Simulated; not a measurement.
# The germanene bilayer (AB) between two gates, part 2 of 3

Aim: screening and gap of the neutral germanene bilayer (AB) between oppositely charged gates.

Plane-wave DFT, PBE-D3(BJ), built-in PAW.

So far. Step 2 (Relaxing the slab): The lattice constant a goes from 4.060 to 4.007 Å.

## Step 3: Gated layer, displacement field 0, start network

The slab is cut off from its images along the normal. Two sheets of opposite charge stand for the gates, so the stack stays neutral in a displacement field; barriers ahead of the sheets keep electrons from leaking to them. The uncharged case sets the zero.

The cell differs from the one that the last finished run ended in (c 39.780 → 38.685 Å).

File input.yaml:

```yaml
crystal:
  lattice:
    - [4.0074604463, 0.0, 0.0]
    - [-2.0037302232, 3.4705625512, 0.0]
    - [0.0, 0.0, 38.6845826615]
  atoms:
    - { symbol: Ge, position: [0.6666666667, 0.3333333333, 0.4446215732] }
    - { symbol: Ge, position: [0.3333333333, 0.6666666667, 0.4636558319] }
    - { symbol: Ge, position: [0.0, 0.0, 0.5363441681] }
    - { symbol: Ge, position: [0.6666666667, 0.3333333333, 0.5553784268] }
  periodic: [true, true, false]
  symmetry: { detect: true }
kpoints:
  mp_grid: { grid: [42, 42, 1] }
  band_path:
    path: [[0, 0, 0], [0.5, 0, 0], [0.33333333, 0.33333333, 0], [0, 0, 0]]
    npoints: 16
hamiltonian:
  xc: pbe
  dispersion: d3bj
scf:
  occupations: { method: fermi_dirac, width: 0.02585 }
  convergence: { dr2_threshold: 1.0e-10 }
output:
  forces: true
  eigenvalues: true
  dos: { projected: true, e_range: [-3, 3], de: 0.01 }
  write_potential: true
  write_density: true
  volumetric_format: npy
  elf: true
external_charges:
  - { charge: 0, barrier: 10, axis: 3, height: 24.985, sigma: 0.25 }
  - { charge: 0, barrier: 10, axis: 3, height: 13.7, sigma: 0.25 }
```

Run with:

```bash
$ dft run input.yaml --threads 4 --pin off --max-ram 16384MiB --backend cpu --events-out ev --progress --plain --runs-dir out
```

Numbers of over 12 decimals in the logs are rounded to 6 here.

The log of the run:

```text
[...]
Crystal: 4 atoms, lattice volume = 538.031 Å³
Basis set: ecut = 420 eV, 10569 PW (Γ), exchange–correlation on 54×54×540 points (8 copies of the dense FFT grid, shifted against one another)
Bands: 34, of which v1, the nominal top of the filled ones, is band 28 counted from 1 (27 counted from 0)
Symmetry: 6 space group operations
k-points: 169 of 1764 (time reversal used)
[...]
SCF iter   1: F=—  HF=-17178.973347 eV  |F-HF|=—  |Δ(HF+E_count)|=         —  Δρ=1.59e-3  dr2=2.21e-2  ethr=1.77e-3  ⟨swp⟩=13.6  Hψ=36794  notcnv=0
[...]
SCF iter  11: F=-17178.964862 eV  HF=-17178.964862 eV  |F-HF|=2.62e-10  |Δ(HF+E_count)|=  3.17e-10  Δρ=3.91e-8  dr2=4.97e-12  ethr=1.00e-12  ⟨swp⟩=8.6  Hψ=32716  notcnv=0
SCF 1 converged in 11 iterations: F = -17178.964862 eV  dr2 = 4.97e-12
[...]
NSCF: frozen V_eff on 49 k-points
WARN: The output density's exchange-correlation potential varies sharply where the density is thin. Do not read a vacuum level from v_tot or v_xc, or from such a field of the output density. On a cell that repeats whose density bears no net charge and no dipole along the vacuum's axis use v_es (v_loc + v_h of the components); under efield.dipole_correction with no amplitude use v_es + v_field, which holds any externa [...]
SCF converged after 11 iterations
Free energy (F): -17178.964862 eV
[...]
Internal energy: -17178.964017 eV  (E = F + TS)
E sigma→0 (E₀):  -17178.964440 eV
Entropy (-TS):   -0.000845 eV (-0.211 meV/atom)
Fermi energy:    -4.481013 eV
[...]
--- Forces (eV/Å), atoms and charges each counted from 1 ---
  atom   1  Ge     0.00000000     0.00000000     0.01090096
  atom   2  Ge     0.00000000     0.00000000    -0.00594762
  atom   3  Ge     0.00000000     0.00000000     0.00595135
  atom   4  Ge     0.00000000     0.00000000    -0.01088913
  external charge   1     0.00000000     0.00000000     0.01438082
  external charge   2     0.00000000     0.00000000    -0.01439661
  max |Σ_I F_I| component, the external charges' with the atoms': 2.26e-7 eV/Å
--- Band table (eV; the first three rows and the last of 169) ---
  k-point 0: bands = [... 24 lower, -4.8103, -4.8103, -4.7715, -4.7715, -3.8530, -3.3981, -2.2647, -0.8794, ... 2 higher]
  k-point 1: bands = [... 24 lower, -4.9665, -4.8442, -4.8427, -4.7677, -3.7088, -3.3068, -2.2638, -0.9222, ... 2 higher]
  k-point 2: bands = [... 24 lower, -5.2815, -5.0289, -4.9124, -4.7816, -3.4148, -3.0843, -2.2611, -1.0238, ... 2 higher]
  k-point 168: bands = [... 24 lower, -8.2257, -8.2257, -5.1445, -4.5862, -4.5862, -3.9200, 0.3460, 0.3460, ... 2 higher]
```

The job ended after 2.1 min (4 threads of Arm Neoverse V1, shared host; peak memory 2.3 GiB).

Numbers from this step:

```yaml
energy_at_zero_smearing: -17178.9644 eV
potential_beyond_the_upper_barrier_and_gate_less_the_barrier_from_the_fermi_level: 4.481 eV
```

Running mean over a fixed 2.7 Å (it still follows the layers) of the planar mean; beyond a gate it holds the 10 eV model barrier. Table of electron's electrostatic potential energy less the Fermi level by z:

```
z (Å)  electron's electrostatic potential energy less the Fermi level (eV)
    4                                                                 14.5
    6                                                                 14.5
    8                                                                 14.5
   10                                                                 14.5
   12                                                                 14.4
   14                                                                 8.35
   16                                                                0.686
   18                                                                -4.28
   20                                                                -2.32
   22                                                                -2.76
   24                                                                 5.69
   26                                                                 13.2
   28                                                                 14.5
   30                                                                 14.5
   32                                                                 14.5
   34                                                                 14.5
```

The density of states has structure finer than the step of the table below, so its rows give means over 0.2 eV, whole bins alone (the curve runs from -3 to 1.99 eV). Peaks (eV: height): -2.83: 4.80, -2.01: 3.80, -1.21: 7.86, -1.09: 3.99, -0.77: 4.56, 0.44: 3.65, 1.96: 3.32.

Density of states against energy, zero at the Fermi level; means over each step:

energy (eV), density of states (states/eV a cell) and a bar:
```
     -2.8       4.06 ##############################
     -2.6       2.30 ################
     -2.4       1.57 ##########
     -2.2       2.19 ###############
     -2.0       2.97 #####################
     -1.8       2.73 ###################
     -1.6       2.57 ##################
     -1.4       1.94 #############
     -1.2       3.28 ########################
     -1.0       2.82 ####################
     -0.8       3.58 ##########################
     -0.6       2.53 ##################
     -0.4       1.86 ############
     -0.2       0.89 #####
      0.0       0.33 
      0.2       1.01 #####
      0.4       2.37 ################
      0.6       1.50 #########
      0.8       1.23 #######
      1.0       1.94 #############
      1.2       2.22 ###############
      1.4       1.81 ############
      1.6       1.72 ###########
      1.8       1.86 ############
```

Projected DOS per atom over height of the atomic layer and energy from the Fermi level. Layers: Ge Ge Ge Ge from below.

Ten even steps from '0' (0.07 states/eV) to '9' (0.85 states/eV), each cell a mean:
```
6556
5335
5335
6556
5445
3223
8338
5225
0000
1221
4554
7777
9999
9669
8668
6556
8778
8888
5555
3443
7997
7997
```
Columns: height of the atomic layer (Å) from 17.2 to 21.5 (not evenly spaced); rows upwards: energy from the Fermi level (eV) from -2.98 to 1.97.

The electronic bands at the labelled points (eV, zero at the Fermi level):

```
  point  band 25  band 26  band 27  band 28  band 29  band 30  band 31  band 32
      Γ    -0.33    -0.33    -0.29    -0.29     0.63     1.08     2.22     3.60
halfway    -2.92    -1.45    -1.16    -1.06     1.30     1.99     2.29     3.57
      M    -2.10    -1.88    -1.66    -0.91     0.16     0.90     1.94     2.63
halfway    -3.29    -2.87    -1.25    -0.69     0.47     1.02     3.51     3.65
      K    -3.74    -3.74    -0.66    -0.11    -0.11     0.56     4.83     4.83
halfway    -2.78    -2.15    -1.88    -0.93     1.80     2.14     3.32     3.83
      Γ    -0.33    -0.33    -0.29    -0.29     0.63     1.08     2.22     3.60
```

ELF in the ca plane at fractional y = 0.333, with atoms of Ge within 0.2 Å of it. It is the smooth field of the valence electrons, not physical close to the nuclei.

Values, 6 rows by 16 columns, each cell a mean:
```
0.00 0.00 0.00 0.00 0.10 0.48 0.50 0.49 0.27 0.20 0.49 0.48 0.53 0.15 0.01 0.00
0.00 0.00 0.00 0.01 0.18 0.58 0.24 0.20 0.19 0.14 0.25 0.16 0.57 0.27 0.02 0.00
0.00 0.00 0.00 0.01 0.16 0.57 0.29 0.26 0.21 0.15 0.30 0.22 0.58 0.25 0.01 0.00
0.00 0.00 0.00 0.00 0.07 0.40 0.54 0.55 0.30 0.22 0.54 0.54 0.46 0.11 0.01 0.00
0.00 0.00 0.00 0.00 0.02 0.11 0.32 0.46 0.35 0.28 0.47 0.36 0.14 0.02 0.00 0.00
0.00 0.00 0.00 0.00 0.02 0.16 0.40 0.51 0.35 0.27 0.51 0.44 0.21 0.04 0.00 0.00
```
Columns run along c (16.0 Å, from fractional 0.27 to 0.68 of the cell), rows up along a (4.0 Å). Atoms in or near the plane, at fractional coordinates: Ge at (0.44, 0.67), Ge at (0.56, 0.67).

Valence density in the ca plane at fractional y = 0.333, with atoms of Ge within 0.2 Å of it. It is the smooth field of the valence electrons, not physical close to the nuclei.

Values in e/Å³, 6 rows by 16 columns, each cell a mean:
```
 0  0  0  0  0  0  0  0  0  0  0  1  0  0  0  0
 0  0  0  0  0  0 10  7  0  0  2 15  0  0  0  0
 0  0  0  0  0  0  5  4  0  0  1  7  0  0  0  0
 0  0  0  0  0  0  0  0  0  0  0  0  0  0  0  0
 0  0  0  0  0  0  0  0  0  0  0  0  0  0  0  0
 0  0  0  0  0  0  0  0  0  0  0  0  0  0  0  0
```
Columns run along c (16.0 Å, from fractional 0.27 to 0.68 of the cell), rows up along a (4.0 Å). Atoms in or near the plane, at fractional coordinates: Ge at (0.44, 0.67), Ge at (0.56, 0.67).

Electrostatic potential energy in the ca plane at fractional y = 0.333, with atoms of Ge within 0.2 Å of it. With pseudopotentials it is smooth inside the atoms' cores, unlike the true potential.

Ten even steps from '0' (-37 eV) to '9' (10 eV), each cell a mean:
```
99999999988777777655667777776655677777788999
99999999988777776311357777775311367777788999
99999999988777775100036777764000046777788999
99999999988777764000036777763000046777788999
99999999988777775100046777764100157777788999
99999999988777776422367777776422467777788999
99999999988777777665667777776656677777788999
99999999988777777776667777776667777777788999
99999999988777777776666777766667777777788999
99999999988777777776666777766667777777788999
99999999988777777776667777776667777777788999
```
Columns run along c (16.0 Å, from fractional 0.27 to 0.68 of the cell; values clipped at the 3rd and 97th percentile), rows up along a (4.0 Å). Atoms in or near the plane, at fractional coordinates: Ge at (0.44, 0.67), Ge at (0.56, 0.67).

There is no gap.

## Step 4: Gated layer, displacement field 0.905 V/nm

input.yaml, as its differences from that of step 3:

```diff
@@ -26,3 +26,2 @@
   eigenvalues: true
-  dos: { projected: true, e_range: [-3, 3], de: 0.01 }
   write_potential: true
@@ -30,5 +29,6 @@
   volumetric_format: npy
-  elf: true
 external_charges:
   - { charge: 0, barrier: 10, axis: 3, height: 24.985, sigma: 0.25 }
+  - { charge: -0.006954, axis: 3, height: 26.485, sigma: 0.5 }
   - { charge: 0, barrier: 10, axis: 3, height: 13.7, sigma: 0.25 }
+  - { charge: 0.006954, axis: 3, height: 12.2, sigma: 0.5 }
```

The log of the run:

```text
[...]
Crystal: 4 atoms, lattice volume = 538.031 Å³
Basis set: ecut = 420 eV, 10569 PW (Γ), exchange–correlation on 54×54×540 points (8 copies of the dense FFT grid, shifted against one another)
Bands: 34, of which v1, the nominal top of the filled ones, is band 28 counted from 1 (27 counted from 0)
Symmetry: 6 space group operations
k-points: 169 of 1764 (time reversal used)
[...]
SCF iter  12: F=-17178.962687 eV  HF=-17178.962687 eV  |F-HF|=1.34e-9  |Δ(HF+E_count)|=   2.44e-9  Δρ=7.41e-8  dr2=4.07e-11  ethr=1.00e-12  ⟨swp⟩=21.5  Hψ=56253  notcnv=0
SCF 1 converged in 12 iterations: F = -17178.962687 eV  dr2 = 4.07e-11
[...]
SCF converged after 12 iterations
Free energy (F): -17178.962687 eV
[...]
Internal energy: -17178.961843 eV  (E = F + TS)
E sigma→0 (E₀):  -17178.962265 eV
Entropy (-TS):   -0.000843 eV (-0.211 meV/atom)
Fermi energy:    -4.481522 eV
[...]
--- Forces (eV/Å), atoms and charges each counted from 1 ---
  atom   1  Ge     0.00000000     0.00000000     0.00944250
  atom   2  Ge     0.00000000     0.00000000    -0.00385963
  atom   3  Ge     0.00000000    -0.00000000     0.00795986
  atom   4  Ge     0.00000000     0.00000000    -0.01185829
  external charge   1     0.00000000     0.00000000     0.01357246
  external charge   2     0.00000000     0.00000000    -0.00031492
  external charge   3     0.00000000     0.00000000    -0.01525702
  external charge   4     0.00000000     0.00000000     0.00031418
  max |Σ_I F_I| component, the external charges' with the atoms': 8.56e-7 eV/Å
--- Band table (eV; the first three rows and the last of 169) ---
  k-point 0: bands = [... 24 lower, -4.8119, -4.8119, -4.7711, -4.7711, -3.8538, -3.3988, -2.2658, -0.8800, ... 2 higher]
  k-point 1: bands = [... 24 lower, -4.9674, -4.8445, -4.8438, -4.7678, -3.7096, -3.3075, -2.2649, -0.9228, ... 2 higher]
  k-point 2: bands = [... 24 lower, -5.2823, -5.0293, -4.9133, -4.7819, -3.4156, -3.0850, -2.2622, -1.0244, ... 2 higher]
  k-point 168: bands = [... 24 lower, -8.2327, -8.2200, -5.1452, -4.5945, -4.5792, -3.9204, 0.3289, 0.3611, ... 2 higher]
```

Elapsed: 2.1 min, on 4 threads; peak memory 2.3 GiB; 8.3 min of CPU time.

Numbers from this step:

```yaml
energy_at_zero_smearing: -17178.9623 eV
potential_beyond_the_upper_barrier_and_gate_less_the_barrier_from_the_fermi_level: 4.820 eV
```

The electronic bands at the labelled points (eV, zero at the Fermi level):

```
  point  band 25  band 26  band 27  band 28  band 29  band 30  band 31  band 32
      Γ    -0.33    -0.33    -0.29    -0.29     0.63     1.08     2.22     3.60
halfway    -2.92    -1.45    -1.16    -1.06     1.30     1.99     2.29     3.57
      M    -2.10    -1.88    -1.66    -0.91     0.16     0.90     1.94     2.63
halfway    -3.29    -2.87    -1.25    -0.69     0.47     1.02     3.51     3.65
      K    -3.75    -3.74    -0.66    -0.11    -0.10     0.56     4.81     4.84
halfway    -2.78    -2.16    -1.88    -0.93     1.80     2.14     3.32     3.83
      Γ    -0.33    -0.33    -0.29    -0.29     0.63     1.08     2.22     3.60
```

There is no gap.

Of the bands kept, 2 cross the Fermi level on this path.

## Step 5: Gated layer, displacement field 1.81 V/nm

input.yaml, as its differences from that of step 4:

```diff
@@ -31,4 +31,4 @@
   - { charge: 0, barrier: 10, axis: 3, height: 24.985, sigma: 0.25 }
-  - { charge: -0.006954, axis: 3, height: 26.485, sigma: 0.5 }
+  - { charge: -0.013908, axis: 3, height: 26.485, sigma: 0.5 }
   - { charge: 0, barrier: 10, axis: 3, height: 13.7, sigma: 0.25 }
-  - { charge: 0.006954, axis: 3, height: 12.2, sigma: 0.5 }
+  - { charge: 0.013908, axis: 3, height: 12.2, sigma: 0.5 }
```

The log of the run:

```text
[...]
Crystal: 4 atoms, lattice volume = 538.031 Å³
Basis set: ecut = 420 eV, 10569 PW (Γ), exchange–correlation on 54×54×540 points (8 copies of the dense FFT grid, shifted against one another)
Bands: 34, of which v1, the nominal top of the filled ones, is band 28 counted from 1 (27 counted from 0)
Symmetry: 6 space group operations
k-points: 169 of 1764 (time reversal used)
[...]
--- Band table (eV; the first three rows and the last of 169) ---
  k-point 0: bands = [... 24 lower, -4.8164, -4.8164, -4.7702, -4.7702, -3.8560, -3.4008, -2.2690, -0.8821, ... 2 higher]
  k-point 1: bands = [... 24 lower, -4.9703, -4.8472, -4.8453, -4.7681, -3.7119, -3.3095, -2.2681, -0.9248, ... 2 higher]
  k-point 2: bands = [... 24 lower, -5.2847, -5.0307, -4.9161, -4.7829, -3.4180, -3.0870, -2.2652, -1.0263, ... 2 higher]
  k-point 168: bands = [... 24 lower, -8.2409, -8.2154, -5.1475, -4.6039, -4.5734, -3.9217, 0.3100, 0.3743, ... 2 higher]
[key lines of the parts left out:]
SCF converged after 12 iterations
Free energy (F): -17178.956161 eV
Fermi energy:    -4.483010 eV
```

Elapsed: 2.1 min, on 4 threads; peak memory 2.3 GiB.

The electronic bands at the labelled points (eV, zero at the Fermi level):

```
  point  band 25  band 26  band 27  band 28  band 29  band 30  band 31  band 32
      Γ    -0.33    -0.33    -0.29    -0.29     0.63     1.08     2.21     3.60
halfway    -2.92    -1.45    -1.16    -1.06     1.30     1.99     2.29     3.57
      M    -2.10    -1.88    -1.66    -0.91     0.16     0.90     1.94     2.63
halfway    -3.29    -2.87    -1.25    -0.69     0.47     1.02     3.51     3.65
      K    -3.76    -3.73    -0.66    -0.12    -0.09     0.56     4.79     4.86
halfway    -2.78    -2.16    -1.88    -0.93     1.80     2.14     3.32     3.83
      Γ    -0.33    -0.33    -0.29    -0.29     0.63     1.08     2.21     3.60
```

There is no gap.

Of the bands kept, 2 cross the Fermi level on this path.

## Step 6: Gated layer, displacement field 2.71 V/nm

input.yaml, as its differences from that of step 5:

```diff
@@ -31,4 +31,4 @@
   - { charge: 0, barrier: 10, axis: 3, height: 24.985, sigma: 0.25 }
-  - { charge: -0.013908, axis: 3, height: 26.485, sigma: 0.5 }
+  - { charge: -0.020862, axis: 3, height: 26.485, sigma: 0.5 }
   - { charge: 0, barrier: 10, axis: 3, height: 13.7, sigma: 0.25 }
-  - { charge: 0.013908, axis: 3, height: 12.2, sigma: 0.5 }
+  - { charge: 0.020862, axis: 3, height: 12.2, sigma: 0.5 }
```

The log of the run:

```text
[...]
Crystal: 4 atoms, lattice volume = 538.031 Å³
Basis set: ecut = 420 eV, 10569 PW (Γ), exchange–correlation on 54×54×540 points (8 copies of the dense FFT grid, shifted against one another)
Bands: 34, of which v1, the nominal top of the filled ones, is band 28 counted from 1 (27 counted from 0)
Symmetry: 6 space group operations
k-points: 169 of 1764 (time reversal used)
[...]
--- Band table (eV; the first three rows and the last of 169) ---
  k-point 0: bands = [... 24 lower, -4.8233, -4.8233, -4.7694, -4.7694, -3.8599, -3.4042, -2.2744, -0.8854, ... 2 higher]
  k-point 1: bands = [... 24 lower, -4.9750, -4.8526, -4.8468, -4.7688, -3.7158, -3.3129, -2.2733, -0.9281, ... 2 higher]
  k-point 2: bands = [... 24 lower, -5.2887, -5.0328, -4.9205, -4.7844, -3.4219, -3.0904, -2.2703, -1.0295, ... 2 higher]
  k-point 168: bands = [... 24 lower, -8.2503, -8.2120, -5.1512, -4.6145, -4.5689, -3.9239, 0.2893, 0.3856, ... 2 higher]
[key lines of the parts left out:]
SCF converged after 12 iterations
Free energy (F): -17178.945286 eV
Fermi energy:    -4.485479 eV
```

Run time: 2.1 min. Hardware: 4 threads; peak memory 2.3 GiB; 8.3 min of CPU time.

There is no gap.

[end of part 2 of 3]

[Logs are printed without paths, hosts, clocks, repeated set-up lines and the standing remarks that a program may print on its own settings, such as how far it seeks lower states.]

[Hosts, paths, dates, database ids (printed as entryN), source tags and the programs' standing remarks are cut or masked in the printed files.]

[Maps of the electrostatic potential energy from the program leave out the sawtooth potential of an applied field or a dipole correction, so their vacuum need not be flat; planar profiles and work functions include it.]
